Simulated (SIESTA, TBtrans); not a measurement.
# Green-function transport: 1,3-propanedithiolate between adatoms on two Ag(111) faces, 3 x 3 cell, part 2 of 3

Which level of theory is enough for the transmission of 1,3-propanedithiolate between adatoms on two Ag(111) faces, 3 x 3 cell? The current runs along the third cell vector; the first and last atoms are layers of the leads.

SIESTA 5.4.2 and TBtrans 5.4.2; PBE, numerical atomic orbitals (DZP), PseudoDojo norm-conserving files converted to PSML; other levels are named step by step (the session's first sound run).

So far. Step 2 (One principal layer of the lead): SIESTA lists orbital radii in bohr. The longest on the lead's atoms, 6.90 bohr, is 3.65 Å, so two such orbitals overlap up to 7.30 Å; the nearest atoms of layers two apart are 9.73 Å apart. The projectors of the pseudopotentials let the Hamiltonian reach a little farther than the overlap.

**3. Self-consistent junction, 0 V, case PBE, DZP**

This step: PBE, numerical atomic orbitals (DZP), PseudoDojo norm-conserving files converted to PSML; periodic run of the junction (SIESTA 5.4.2).

The junction runs as a periodic cell, and its Hamiltonian is saved for the transmission.

Contents of DEV.fdf:

```
SystemLabel DEV
NumberOfAtoms 85
NumberOfSpecies 4
%block ChemicalSpeciesLabel
  1 47 Ag
  2 16 S
  3 1 H
  4 6 C
%endblock ChemicalSpeciesLabel
LatticeConstant 1.0 Ang
%block LatticeVectors
  8.803479 0.000000 0.000000
  4.401740 7.624037 0.000000
  0.000000 0.000000 28.817271
%endblock LatticeVectors
AtomicCoordinatesFormat Ang
%block AtomicCoordinatesAndAtomicSpecies
  0.000000 0.000000 1.198002 1
  1.467247 2.541346 1.198002 1
  2.934493 5.082691 1.198002 1
  2.934493 0.000000 1.198002 1
  4.401740 2.541346 1.198002 1
  5.868986 5.082691 1.198002 1
  5.868986 0.000000 1.198002 1
  7.336233 2.541346 1.198002 1
  8.803479 5.082691 1.198002 1
  1.467247 0.847115 3.594005 1
  2.934493 3.388461 3.594005 1
  4.401740 5.929806 3.594005 1
  4.401740 0.847115 3.594005 1
  5.868986 3.388461 3.594005 1
  7.336233 5.929806 3.594005 1
  7.336233 0.847115 3.594005 1
  8.803479 3.388461 3.594005 1
  10.270726 5.929806 3.594005 1
  2.934493 1.694230 5.990009 1
  4.401740 4.235576 5.990009 1
  5.868986 6.776922 5.990009 1
  5.868986 1.694230 5.990009 1
  7.336233 4.235576 5.990009 1
  8.803479 6.776922 5.990009 1
  8.803479 1.694230 5.990009 1
  10.270726 4.235576 5.990009 1
  11.737973 6.776922 5.990009 1
  4.401740 2.541346 8.146412 1
  6.224084 1.361612 9.260272 2
  7.223908 2.965816 10.735608 3
  8.107869 1.430474 10.739378 3
  7.108767 1.877422 10.759570 4
  5.348958 1.889107 12.012622 3
  6.352147 1.443295 12.012627 4
  6.231212 0.352153 12.012634 3
  7.108759 1.877441 13.265683 4
  8.107869 1.430513 13.285877 3
  7.223880 2.965837 13.289640 3
  6.224086 1.361623 14.764983 2
  4.401740 2.541346 15.878851 1
  1.467247 0.847115 18.035255 1
  2.934493 3.388461 18.035255 1
  4.401740 5.929806 18.035255 1
  4.401740 0.847115 18.035255 1
  5.868986 3.388461 18.035255 1
  7.336233 5.929806 18.035255 1
  7.336233 0.847115 18.035255 1
  8.803479 3.388461 18.035255 1
  10.270726 5.929806 18.035255 1
  2.934493 1.694230 20.431258 1
  4.401740 4.235576 20.431258 1
  5.868986 6.776922 20.431258 1
  5.868986 1.694230 20.431258 1
  7.336233 4.235576 20.431258 1
  8.803479 6.776922 20.431258 1
  8.803479 1.694230 20.431258 1
  10.270726 4.235576 20.431258 1
  11.737973 6.776922 20.431258 1
  0.000000 0.000000 22.827262 1
  1.467247 2.541346 22.827262 1
  2.934493 5.082691 22.827262 1
  2.934493 0.000000 22.827262 1
  4.401740 2.541346 22.827262 1
  5.868986 5.082691 22.827262 1
  5.868986 0.000000 22.827262 1
  7.336233 2.541346 22.827262 1
  8.803479 5.082691 22.827262 1
  1.467247 0.847115 25.223266 1
  2.934493 3.388461 25.223266 1
  4.401740 5.929806 25.223266 1
  4.401740 0.847115 25.223266 1
  5.868986 3.388461 25.223266 1
  7.336233 5.929806 25.223266 1
  7.336233 0.847115 25.223266 1
  8.803479 3.388461 25.223266 1
  10.270726 5.929806 25.223266 1
  2.934493 1.694230 27.619269 1
  4.401740 4.235576 27.619269 1
  5.868986 6.776922 27.619269 1
  5.868986 1.694230 27.619269 1
  7.336233 4.235576 27.619269 1
  8.803479 6.776922 27.619269 1
  8.803479 1.694230 27.619269 1
  10.270726 4.235576 27.619269 1
  11.737973 6.776922 27.619269 1
%endblock AtomicCoordinatesAndAtomicSpecies
XC.Functional GGA
XC.Authors PBE
PAO.BasisSize DZP
PAO.EnergyShift 0.01 Ry
PAO.SplitNorm 0.15
Mesh.Cutoff 300 Ry
ElectronicTemperature 300 K
Spin non-polarized
MaxSCFIterations 200
SCF.MustConverge true
SCF.DM.Tolerance 0.0001
SCF.H.Tolerance 0.001 eV
SCF.Mixer.Method Pulay
SCF.Mixer.Weight 0.05
SCF.Mixer.History 10
WriteMullikenPop 1
%block kgrid.MonkhorstPack
  4 0 0 0.0
  0 4 0 0.0
  0 0 2 0.0
%endblock kgrid.MonkhorstPack
%block TS.Elecs
  Left
  Right
%endblock TS.Elecs
%block TS.Elec.Left
  HS ELEC.TSHS
  chemical-potential Left
  semi-inf-direction -A3
  electrode-position 1
  bulk false
  Eta 0.0001 eV
  Out-of-core true
  tbt.Out-of-core false
%endblock TS.Elec.Left
%block TS.Elec.Right
  HS ELEC.TSHS
  chemical-potential Right
  semi-inf-direction +A3
  electrode-position end -1
  bulk false
  Eta 0.0001 eV
  Out-of-core true
  tbt.Out-of-core false
%endblock TS.Elec.Right
%block TS.ChemPots
  Left
  Right
%endblock TS.ChemPots
%block TS.ChemPot.Left
  mu V/2
  contour.eq
    begin
      C-Left
      T-Left
    end
%endblock TS.ChemPot.Left
%block TS.Contour.C-Left
  part circle
  from -110.0 eV + V/2 to -10 kT + V/2
  points 40
  method g-legendre
%endblock TS.Contour.C-Left
%block TS.Contour.T-Left
  part tail
  from prev to inf
  points 10
  method g-fermi
%endblock TS.Contour.T-Left
%block TS.ChemPot.Right
  mu -V/2
  contour.eq
    begin
      C-Right
      T-Right
    end
%endblock TS.ChemPot.Right
%block TS.Contour.C-Right
  part circle
  from -110.0 eV - V/2 to -10 kT - V/2
  points 40
  method g-legendre
%endblock TS.Contour.C-Right
%block TS.Contour.T-Right
  part tail
  from prev to inf
  points 10
  method g-fermi
%endblock TS.Contour.T-Right
TS.Elecs.Neglect.Principal true
TS.Contours.Eq.Pole 2.5 eV
%block TS.Contours.nEq
  neq
%endblock TS.Contours.nEq
%block TS.Contour.nEq.neq
  part line
  from -|V|/2 - 5 kT to |V|/2 + 5 kT
  delta 0.02 eV
  method mid-rule
%endblock TS.Contour.nEq.neq
SaveElectrostaticPotential true
DM.UseSaveDM true
SolutionMethod diagon
TS.HS.Save true
```

Launch:

```
$ OMP_NUM_THREADS=1 mpirun -n 8 siesta DEV.fdf > dzp.scf0.out
```

The program printed:

```text
[set-up: chosen lines alone; mixer, timer, moment and ruler lines and repeats of a warning are left out throughout]
                           *  WELCOME TO SIESTA  *
reinit: Reading from file DEV.fdf
reinit: System Label: DEV
Semicore shell(s) with  8 electrons included in the valence for Ag
# WARNING: This information might be incomplete!
siesta: System type = bulk
initatomlists: Number of atoms, orbitals, and projectors:     85  1501  1422
redata: Spin configuration                          = none
redata: Mesh Cutoff                                 =   300.0000 Ry
redata: Max. number of SCF Iter                     =      200
Total number of electrons:  1436.000000
siesta: k-grid: Number of k-points = 23
Attempting to read DM from file... Failed...
InitMesh: MESH = 80 x 80 x 320 = 2048000
InitMesh: Mesh cutoff (required, used) =   300.000   304.307 Ry
[...]
iscf     Eharris(eV)        E_KS(eV)     FreeEng(eV)     dDmax    Ef(eV) dHmax(eV)
   scf:    1  -311668.195817  -312735.004556  -312735.081817  1.858033 -0.537837 43.693627
   scf:    2  -312420.966589  -312831.311231  -312831.387190  0.634160 -1.300030 40.415699
   scf:    3  -313016.413444  -313025.363440  -313025.481493  0.149999 -1.352972 18.129022
   scf:    4  -313276.380055  -313166.576500  -313166.637994  0.397101 -2.134485 14.170666
   scf:    5  -313221.213706  -313197.435561  -313197.504462  0.122770 -2.322326  8.431126
   scf:    6  -313042.497336  -313170.294792  -313170.357010  0.805870 -2.822567 32.271152
   scf:    7  -313010.875986  -313096.947812  -313097.009849  0.289536 -2.831653 45.337116
   scf:    8  -313212.283571  -313158.823038  -313158.880008  0.216945 -2.832818 34.592194
   scf:    9  -313261.279247  -313219.011294  -313219.094370  0.391023 -2.861811 19.333175
   scf:   10  -313249.085977  -313242.766492  -313242.847094  0.400995 -2.844527  2.517907
   scf:   11  -313243.200374  -313243.003338  -313243.084861  0.015171 -2.831381  1.899579
   scf:   12  -313242.833616  -313243.192779  -313243.272709  0.036046 -2.806748  1.165162
   scf:   13  -313243.292054  -313243.320216  -313243.402233  0.016797 -2.792932  0.866592
   scf:   14  -313243.358148  -313243.344277  -313243.424706  0.005252 -2.795332  0.701071
   scf:   15  -313243.390519  -313243.373544  -313243.455670  0.008495 -2.795426  0.372784
   scf:   16  -313243.386508  -313243.381163  -313243.463078  0.003859 -2.798946  0.228974
   scf:   17  -313243.372122  -313243.382868  -313243.464689  0.011687 -2.805766  0.309807
   scf:   18  -313243.386246  -313243.384607  -313243.466288  0.001009 -2.805994  0.262661
   scf:   19  -313243.367703  -313243.384319  -313243.465602  0.009578 -2.804043  0.284308
   scf:   20  -313243.391000  -313243.388197  -313243.469453  0.003295 -2.806939  0.151721
   scf:   21  -313243.389578  -313243.389664  -313243.471095  0.003876 -2.809021  0.013325
   scf:   22  -313243.389750  -313243.389713  -313243.471135  0.000753 -2.809779  0.008752
   scf:   23  -313243.389757  -313243.389742  -313243.471159  0.000600 -2.810449  0.010552
   scf:   24  -313243.389797  -313243.389771  -313243.471171  0.000349 -2.810678  0.004576
   scf:   25  -313243.389830  -313243.389802  -313243.471185  0.000473 -2.811168  0.003166
   scf:   26  -313243.389827  -313243.389815  -313243.471189  0.000224 -2.811427  0.002371
   scf:   27  -313243.389851  -313243.389833  -313243.471192  0.000390 -2.811986  0.001047
   scf:   28  -313243.389835  -313243.389834  -313243.471192  0.000019 -2.812005  0.000983
SCF Convergence by DM+H criterion
max |DM_out - DM_in|         :     0.0000189735
max |H_out - H_in|      (eV) :     0.0009829417
SCF cycle converged after 28 iterations
[...]
siesta: E_KS(eV) =          -313243.3898
[...]
Max    1.121537    constrained
[...]
[... cut ...]
[...]
siesta: Final energy (eV):
siesta:  Band Struct. =  -45747.864154
siesta:       Kinetic =  107320.914646
siesta:       Hartree =  649853.139664
siesta:         Edftu =       0.000000
siesta:       Eso     =       0.000000
siesta:    Ext. field =       0.000000
siesta:         Exch. =  -44435.559680
siesta:         Corr. =   -2579.079789
siesta:     Bulk bias =       0.000000
siesta:   Exch.-corr. =  -47014.639469
siesta:  Ion-electron =-1413338.715372
siesta:       Ion-ion =  389935.910696
siesta:       Ekinion =       0.000000
siesta: D3 dispersion =       0.000000
siesta:         Total = -313243.389834
siesta:         Fermi =      -2.812005
[...]
WARNING: BASIS_ENTHALPY and BASIS_HARRIS_ENTHALPY files are deprecated. They will be removed in future releases.
[...]
dhscf: Vacuum level (max, mean) =    1.709902    1.320358 eV
[...]
Job completed
Job completed
```

Wall time 19 min (8 MPI ranks of Arm Neoverse V2, shared host); peak memory 2.6 GiB.

Numbers from this step:

```
free energy  : -313243.4712 eV
Fermi energy : -2.812 eV
orbitals     : 1501
```

This run is periodic; the leads' self-energies come in only at the next step. The largest force on an atom between the electrode layers is 1.3 eV/Å, so this geometry lies well off its minimum at this level.

**4. Transmission at zero bias, case PBE, DZP**

This step: PBE, numerical atomic orbitals (DZP), PseudoDojo norm-conserving files converted to PSML; Hamiltonian of the periodic cell between leads' self-energies (TBtrans 5.4.2).

T(E) comes from the Green function of the saved Hamiltonian with both leads attached, energy by energy.

Contents of TBT.fdf:

```
TS.Voltage 0 eV
TBT.HS DEV.TSHS
%block TBT.k
  4 0 0 0.0
  0 4 0 0.0
  0 0 1 0.0
%endblock TBT.k
%block TBT.Contour.line
  from -1.02 eV to 1.02 eV
  delta 0.04 eV
  method mid-rule
%endblock TBT.Contour.line
TBT.T.Bulk true
TBT.DOS.Gf true
TBT.T.Eig 3
TBT.Elecs.Eta 0.0001 eV
%include DEV.fdf
```

Launch:

```
$ OMP_NUM_THREADS=1 mpirun -n 8 tbtrans TBT.fdf > dzp.tbt0.out
```

The program printed:

```text
[set-up: chosen lines alone; mixer, timer, moment and ruler lines and repeats of a warning are left out throughout]
                           *  WELCOME TO TBtrans  *
reinit: Reading from file TBT.fdf
reinit: System Label: DEV
tbt: Number of transport k-points = 10
tbt: Electronic temperature (reference)             =  300.0000 K
tbt: No applied bias
tbt:           >> Electrodes <<
tbt: >> Left
tbt:   Chemical shift                               =    0.000000 eV
tbt:   Electronic temperature                       =  300.000000 K
tbt:   Electrode self-energy imaginary Eta          =  0.1000E-03 eV
tbt: >> Right
tbt:   Chemical shift                               =    0.000000 eV
tbt:   Electronic temperature                       =  300.000000 K
tbt:   Electrode self-energy imaginary Eta          =  0.1000E-03 eV
ts:              >> TBtrans contour <<
 Left principal cell is perfect!
 Right principal cell is perfect!
Region (31): [A]-device
  [ 28 -- 58 ]
  [ 1 -- 27 ]
  [ 28 -- 35 ]
  [ 59 -- 85 ]
  [ 40 -- 58 ]
Region (2): [TRI] device region
tbt: [memory] sum of electrode and sparse: 59.482 MB
tbt: Estimated file size of DEV.TBT.nc: 2.946 MB
[...]
Currents (ensure entire Fermi function window):
Left -> Right, V [V] / I [A]:  0.00000     V /  0.00000     A
Left -> Right, V [V] / P [W]:  0.00000     V /  0.00000     W
```

It took 14 min on 8 MPI ranks; peak memory 1.4 GiB.

Numbers from this step:

```yaml
transmission_at_the_fermi_level: 0.09724
open_channels_of_the_lead: 7.685
conductance: 0.09644 G₀
thermopower: 25.62 μV/K
```

One spin. Transmission against energy, zero at the Fermi level:

```tsv
energy (eV)	transmission
-1.000	0.697
-0.920	0.779
-0.800	1.02
-0.720	0.969
-0.600	0.938
-0.520	0.998
-0.440	0.863
-0.320	0.414
-0.240	0.236
-0.160	0.152
-0.040	0.111
0.000	0.0972
0.040	0.0820
0.160	0.0498
0.240	0.0379
0.320	0.0641
0.440	0.0482
0.520	0.0308
0.600	0.0228
0.720	0.0171
0.800	0.0151
0.920	0.0133
1.000	0.0128
```

At the mean Fermi level; k in fractions of b1, b2. Transmission by k:

```tsv
k1	k2	weight	t
-0.25	1.00e-17	0.125	0.07854
0	0	0.0625	0.4612
0.5	-2.00e-17	0.0625	0.0629
-0.25	0.25	0.125	0.0712
0	0.25	0.125	0.0825
0.25	0.25	0.125	0.07937
0.5	0.25	0.125	0.06655
-0.25	0.5	0.125	0.07189
0	0.5	0.0625	0.06732
0.5	0.5	0.0625	0.06423
```

One spin. Open channels of the lead against energy, zero at the Fermi level:

```tsv
energy (eV)	open channels of the lead
-1.000	5.69
-0.920	5.69
-0.880	5.69
-0.800	5.69
-0.720	5.69
-0.640	5.69
-0.600	5.69
-0.520	6.06
-0.440	6.81
-0.360	7.56
-0.320	7.56
-0.240	7.68
-0.160	7.68
-0.120	7.69
-0.040	7.69
0.000	7.69
0.040	7.69
0.120	7.69
0.160	7.69
0.240	7.69
0.320	7.31
0.360	7.31
0.440	7.31
0.520	7.31
0.600	7.31
0.640	7.31
0.720	7.31
0.800	7.31
0.880	7.31
0.920	7.31
1.000	7.31
```

Eigenchannel transmission against energy, zero at the Fermi level:

```tsv
energy (eV)	channel 1	channel 2	channel 3
-1.000	0.667	0.0291	2.8e-4
-0.920	0.734	0.0446	2.7e-4
-0.800	0.985	0.0374	2.6e-4
-0.720	0.945	0.0241	2.4e-4
-0.600	0.926	0.0118	2.2e-4
-0.520	0.990	0.00788	2.1e-4
-0.440	0.857	0.00571	2.0e-4
-0.320	0.410	0.00376	2.0e-4
-0.240	0.232	0.00293	1.9e-4
-0.160	0.149	0.00219	1.8e-4
-0.040	0.110	0.00156	1.6e-4
0.000	0.0957	0.00142	1.5e-4
0.040	0.0805	0.00130	1.5e-4
0.160	0.0486	0.00101	1.4e-4
0.240	0.0369	8.7e-4	1.3e-4
0.320	0.0634	5.7e-4	1.0e-4
0.440	0.0476	4.7e-4	8.8e-5
0.520	0.0303	4.3e-4	8.8e-5
0.600	0.0223	4.0e-4	8.9e-5
0.720	0.0167	3.6e-4	9.0e-5
0.800	0.0147	3.4e-4	9.0e-5
0.920	0.0129	3.2e-4	8.8e-5
1.000	0.0124	3.0e-4	8.6e-5
```

The conductance is 0.0964 G0. The largest eigenchannels at the Fermi level pass 0.096 and 0.0014 (means over the transverse mesh). The thermopower is positive, since T(E) falls through the Fermi level. By hand: With G0 = 2e²/h = 77.48 µS, G = 0.0964 × 77.48 µS = 7.47 µS, a resistance of 134 kΩ a cell. Mott's formula S = −(π²k²T/3e) d ln T/dE has the factor 7.33 µV/K × eV at 300 K; T(−0.05 eV) = 0.1138 and T(+0.05 eV) = 0.07861 give a slope of -3.70 per eV and S ≈ 27.1 µV/K, against 25.6 from the full integral.

(Continued in part 3 of 3.)

[Logs are printed without paths, hosts, clocks, repeated set-up lines and the standing remarks that a program may print on its own settings, such as how far it seeks lower states.]

[Hosts, paths, dates, database ids (printed as entryN), source tags and the programs' standing remarks are cut or masked in the printed files.]

[The hand estimate by Mott's formula is printed only where it lies within 25 % of the full integral.]
